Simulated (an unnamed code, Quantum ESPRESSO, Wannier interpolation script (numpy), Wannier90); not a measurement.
# Spin Hall response of 2H MoTe2 monolayer, part 2 of 2

How well does 2H MoTe2 monolayer turn a charge current into a spin current?

unnamed code; PBE, plane waves, spinors with spin–orbit coupling; Wannier interpolation.

So far. Step 4 (Self-consistent run): The run, held to time reversal, converged; its Fermi energy lies at 2.84 eV on this program's zero. Step 5 (Topological invariants): The Z₂ index is 0: no edge states are protected by time reversal.

### 6. Overlaps and projections

Level of this step: PBE plane-wave DFT on spinors with spin-orbit coupling, norm-conserving fully relativistic potentials; Wannier functions (unnamed code).

The dense sums are done on a tight-binding model made from this coarse mesh. The frozen window covers the Fermi energy, where the model has to be best; the outer window reaches high to give the trial orbitals states to project on.

Trial orbitals: Mo 5s, Mo 4d, Te 5s and Te 5p (28 spinor functions). The windows are counted from the Fermi energy of the run before: outer to 10.3 eV above it, frozen to 3.0 eV.

input.yaml reads:

```yaml
crystal:
  lattice:
    - [3.557503031, 0.0, 0.0]
    - [-1.7787515155, 3.0808879989, 0.0]
    - [0.0, 0.0, 16.78]
  atoms:
    - { symbol: Mo, position: [0.0, 0.0, 0.5] }
    - { symbol: Te, position: [0.3333333333, 0.6666666667, 0.6076575196] }
    - { symbol: Te, position: [0.3333333333, 0.6666666667, 0.3923424804] }
kpoints:
  mp_grid: { grid: [7, 7, 1] }
scf:
  occupations: { method: fermi_dirac, width: 0.05 }
  n_extra_bands: 12
  max_iter: 120
hamiltonian:
  xc: pbe
  pseudopotentials: { kind: nc_fr }
magnetization:
  noncollinear: true
  spin_orbit: true
basis:
  ecutwfc: 870.0
checkpoint:
  read: ck
  post_process_only: true
output:
  wannier:
    kmesh: [5, 5, 1]
    projections:
      - { species: Mo, l: s, shell: 5 }
      - { species: Mo, l: d, shell: 4 }
      - { species: Te, l: s, shell: 5 }
      - { species: Te, l: p, shell: 5 }
    seedname: w
    disentanglement: { window: [-10.41, 13.1], frozen_window: [-10.41, 5.87] }
```

Run with:

```bash
dft run input.yaml --threads 4 --pin off --max-ram 10240MiB --backend cpu --events-out ev --progress --plain --runs-dir out
```

Numbers of over 12 decimals in the logs are rounded to 6 here.

Log:

```text
[...]
Crystal: 3 atoms, lattice volume = 183.913 Å³
Basis set: ecut = 870 eV, 10755 PW (Γ)
Bands: 58, of which v1, the nominal top of the filled ones, is band 46 counted from 1 (45 counted from 0)
Symmetry: 12 space group operations + 12 with time reversal
[...]
k-points: 8 of 49 (time reversal used)
Projection manifold: j_resolved (fully-relativistic pseudo-atomic orbitals)
[...]
SCF 1: post-processed at a frozen density
[...]
WARN: eigensolver did not converge (k=0): 2 band(s) unlocked after 20 sweeps at ethr=1.04e-12 eV (storage-precision floor; scheduled 1.00e-12 eV) (lowest unlocked band 56, counted from 0; max residual 4.33e-5 eV among the unlocked bands, 4.33e-5 eV over every band; other slots of this pass that fall short are told together in one closing line; warning suppressed until the next SCF loop or pass starts)
WARN: eigensolver did not converge in 8 slots of this pass, the one above among them; of largest residual over every band (k=2): 3 band(s) unlocked (lowest unlocked band 55, counted from 0; max residual 9.29e-2 eV among the unlocked bands, 9.29e-2 eV over every band); of lowest unlocked band (k=1): band 54
the Wannier pass solved 8 of the 25 points of its mesh, and has the states at the others by symmetry: states obtained by the crystal's operations at points that were solved too leave a residual of 6.53e-13 eV (read by the count's bands and the next), within 1.11e-5 eV
[...]
post-processed at a frozen density (a non-self-consistent diagonalisation pass)
Frozen density: held to its close (this run's Kohn–Sham map moves it by 1.004 times the closing residual that it is held to, a close tighter than 2.5e-8 e/Å³ being held as that figure; up to 4 times is held)
Magnetization: |M| = 0.0000 μB,  M = (+0.0000, +0.0000, +0.0000) μB
Absolute magnetization: 0.0000 μB (∫|m|)
  site 0: m = (+0.0000, +0.0000, +0.0000) μB, |m| = 0.0000 μB  (R = 1.13 Å)
  site 1: m = (+0.0000, +0.0000, +0.0000) μB, |m| = 0.0000 μB  (R = 1.13 Å)
  site 2: m = (+0.0000, +0.0000, +0.0000) μB, |m| = 0.0000 μB  (R = 1.13 Å)
Free energy (F): -7612.677975 eV
[...]
Internal energy: -7612.677974 eV  (E = F + TS)
E sigma→0 (E₀):  -7612.677975 eV
Entropy (-TS):   -0.000001 eV (-0.000 meV/atom)
Fermi energy:    2.840553 eV
[...]
--- Band table (eV; the first three rows and the last of 8) ---
  k-point 0: bands = [... 42 lower, 1.5012, 1.5012, 1.8570, 1.8570, 4.9546, 4.9546, 5.2610, 5.2610, ... 8 higher]
  k-point 1: bands = [... 42 lower, 1.4935, 1.4935, 1.8047, 1.8047, 4.3649, 4.3649, 4.4724, 4.4724, ... 8 higher]
  k-point 2: bands = [... 42 lower, 1.3609, 1.3609, 1.4814, 1.4814, 3.7089, 3.7089, 4.1829, 4.1829, ... 8 higher]
  k-point 7: bands = [... 42 lower, 0.6531, 0.6737, 2.0220, 2.2176, 3.4929, 3.5083, 4.1999, 4.2713, ... 8 higher]
```

Wall time 43 s (4 threads of Intel Xeon Platinum 8488C (Sapphire Rapids), shared host); peak memory 1.8 GiB.

The run warns that some states missed the solver's threshold; the test on the path below shows whether that reached the model.

The run wrote the overlaps, projections and energies for the next step.

### 7. Sums over the zone

The spin Berry curvature peaks sharply where spin–orbit coupling splits states near the Fermi energy, so the sum is repeated on finer meshes, and a temperature smooths the occupation step.

A script picks the subspace from the projections, lowers the spread by a short descent, and takes spin and orbital operators from the orthonormalised projections. Pairs of states closer than 0.02 eV are damped in the spin and orbital sums (the key broadening serves the optics alone). Meshes are rounded to multiples of the Wannier mesh, and the results are averaged over the point group, which imposes its zeros and equalities. The tops of the windows are set anew from the energies on the Wannier mesh. The cell holds 16.8 Å along the normal, vacuum included. Logs give S/cm of that cell; tables and results give the sheet's conductance, and components with a current or field along the normal have no meaning.

berry.in reads:

```
seed = w
model = projections
fermi_energy = 2.84121
temperature = 100
threads = 4
meshes = 55 55 1  115 115 1  170 170 1
reduce_mesh = true
outer_window = -10.41 12.52
frozen_window = -10.41 6.27
subspace_iterations = 15
spread_steps = 150
start = atomic
broadening = 0.05
plane = -0.5 -0.5 -0.0  1 0 0  0 1 0
plane_points = 61
bands_file = bands.tsv
path = 0 0 0  0.5 0 0  0.33333333 0.33333333 0  0 0 0
check_window = 1.97
```

Run with:

```bash
python berry.py berry.in
```

Log:

```text
Wannier interpolation of Berry-phase quantities

 bands 78, functions 28, k-points 25 (5 5 1), neighbours 8
 states in the outer window: 42 to 48; frozen: 26 to 26
 subspace: Omega_I = 44.6423 A^2 after 15 iterations; least singular value of the projections 1.37e-01; spread descent 150 steps; share on the trial orbitals 0.9622
 total spread 64.0794 A^2
   n      centre (A)                     spread (A^2)
   1    0.0000    0.2056    8.3900     5.4413
   2    0.0000    0.2066    8.3900     5.5057
   3    0.0000    0.1377    8.3900     3.8871
   4    0.0000    0.1378    8.3900     3.8366
   5    0.0000   -0.0119    8.3900     1.7394
   6    0.0000   -0.0119    8.3900     1.7402
[...]
sums are averaged over 24 operations of the point group (12 with time reversal)

 bands on the path within 1.97 eV of the Fermi level: miss against the run's own, r.m.s. 63.3 meV, largest 316 meV (785 levels)
 model ready after 4 s

 anomalous Hall conductivity at the Fermi level (S/cm)
   mesh            T = 0: yz          zx          xy    |  T: yz          zx          xy       seconds   points summed
   55   55    1          0.0         0.0         0.0  |         0.0         0.0         0.0       1.1      3025
  115  115    1          0.0         0.0         0.0  |         0.0         0.0         0.0       0.6      1400
  170  170    1          0.0         0.0         0.0  |         0.0         0.0         0.0       1.1      2850
 mesh 55 55 1: spin Hall z:xy x:yz y:zx       6.2       5.2       4.1; orbital     479.8     140.7     544.1; Nernst   0.000   0.000   0.000
 mesh 115 115 1: spin Hall z:xy x:yz y:zx      10.0       5.2       4.1; orbital     617.1     141.7     560.1; Nernst   0.000   0.000   0.000
 mesh 170 170 1: spin Hall z:xy x:yz y:zx      10.0       5.2       4.1; orbital     617.2     141.7     560.1; Nernst   0.000   0.000   0.000
 largest part removed by the averaging on the shifted mesh 55 55 1 (noise of model and mesh): ahc 0, shc 0, ohc 28

 at the Fermi level, T = 100 K: states below 18.000, density of states 0.000 /eV a cell
[...]
plasma energies xx yy zz (eV):    0.000    0.000    0.000
[...]
spin Hall conductivity ((hbar/e) S/cm); rows current, columns field
   x         0.0        0.0        0.0
             0.0        0.0        5.2
             0.0       -4.1        0.0
   y         0.0        0.0       -5.2
             0.0        0.0        0.0
             4.1        0.0        0.0
   z         0.0       10.0        0.0
           -10.0        0.0        0.0
             0.0        0.0        0.0
 orbital (atom-centred) Hall conductivity ((hbar/e) S/cm); rows current, columns field
   x         0.0        0.0        0.0
             0.0        0.0      141.7
             0.0     -560.1        0.0
   y         0.0        0.0     -141.7
             0.0        0.0        0.0
           560.1        0.0        0.0
   z         0.0      617.2        0.0
          -617.2        0.0        0.0
             0.0        0.0        0.0
[...]
curvature map on 61 x 61 points: largest |Omega| x y z (A^2)        0.0        0.0      122.9

 done after 8 s
```

Wall time 8.3 s (4 threads); peak memory 0.15 GiB; 16 s of CPU time.

The model misses the run's bands near the Fermi energy by more than 50 meV r.m.s. or 400 meV, so its sums are not taken as properties.

This step gave:

```
least singular value of the projections            : 0.1365
miss along the path near the Fermi energy, r.m.s.  : 0.06327 eV
miss along the path near the Fermi energy, largest : 0.3160 eV
```

### 8. What came out

```json
{
 "Hall conductivities": "none obtained"
}
```

No Hall value is taken from this chain: the model missed its limits, as told above.

[Logs and program files are shortened in this print: banners, set-up blocks, solver, clock and traceback lines can be left out without a mark of their own.]

[Logs are printed without paths, hosts, clocks, repeated set-up lines and the standing remarks that a program may print on its own settings, such as how far it seeks lower states.]

[Hosts, paths, dates, database ids (printed as entryN), source tags and the programs' standing remarks are cut or masked in the printed files.]

[Where a cell is said to come from a database of computed structures, the database is the Materials Project.]

[Lattice constants of own cells that a recipe calls measured were typed without a cited source.]

[This study's Quantum ESPRESSO runs used version 7.5.]
